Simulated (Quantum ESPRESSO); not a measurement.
# GaN, rock salt: band edges under a change of volume

How fast do the gaps move when the cell is scaled evenly? The geometries come from a scalar-relativistic relaxation. The symmetry of the cell is held, so distortions that would lower it, which this phase may prefer, aren't tested.

Calculated with Quantum ESPRESSO 7.5, PBE+SOC, PseudoDojo fr-pbe-0.4 fully relativistic norm-conserving potentials, cutoff 1170 eV, Fermi–Dirac smearing 0.02 eV, k-mesh 11×11×11, no spin polarisation.

Reference cell, relaxed at zero pressure with PBE (Fm-3m): a = 3.0187 Å, b = 3.0187 Å, c = 3.0187 Å, α = 60.00°, β = 60.00°, γ = 60.00°.

```
atom       x       y       z
  Ga  0.0000  0.0000  0.0000
   N  0.5000  0.5000  0.5000
```

At 106 (volume as a share of the relaxed volume) the gap closes or falls to 0.1 eV or less at this level, and those rows are left out.

Levels are read on the k-mesh and along lines from Γ to X = (0.5, 0, 0.5), L = (0.5, 0.5, 0.5), K = (0.375, 0.375, 0.75) and W = (0.5, 0.25, 0.75) in the reciprocal basis of this cell (the letters only name these points), and count from the highest filled level.

| ln(V/V0) | gap (eV) | direct gap at Γ (eV) | lowest empty at X (eV) |
| --- | --- | --- | --- |
| −0.0619 | 0.819 | 3.147 | 0.819 |
| −0.0202 | 0.547 | 2.617 | 0.547 |
| 0.0000 | 0.419 | 2.369 | 0.419 |
| 0.0198 | 0.297 | 2.131 | 0.297 |
| 0.0392 | 0.179 | 1.904 | 0.179 |

**Question.** Fit the direct gap at Γ and give it at ln(V/V0) = −0.0408, a row left out above.

A straight line through the 5 rows: the means are −0.00462 for ln(V/V0) and 2.4336 for the level, Σ(Δx)² = 0.006062 and ΣΔxΔy = −0.07462, so the slope is −0.07462/0.006062 = −12.31 and the intercept 2.4336 − (−12.31)(−0.00462) = 2.3767.

The slope is the volume deformation potential of this gap, −12.31 eV, as a mean over the range. The line gives 2.879 eV. The run itself gives 2.876 eV, so the estimate misses by 0.003 eV; the fitted rows themselves lie up to 0.010 eV off the law.

The gap lies below the direct one at Γ in every row. Semilocal functionals give gaps that are too small, and the error differs from valley to valley, so the order of close valleys can be wrong too.

Wall times in the study that this comes from, which may hold more runs than are used here (Quantum ESPRESSO's pw.x, GaN, 2 atoms, k-mesh 11×11×11, cutoff 1170.1 eV), all on 4 MPI ranks of Arm Neoverse V2, shared host:

| run | level | runs | wall time |
| --- | --- | --- | --- |
| cell relaxation | PBE | 1 | 13 s |
| SCF and bands at fixed density | PBE, spin-orbit | 6 | 31 to 32 s each |

[Logs are printed without paths, hosts, clocks, repeated set-up lines and the standing remarks that a program may print on its own settings, such as how far it seeks lower states.]
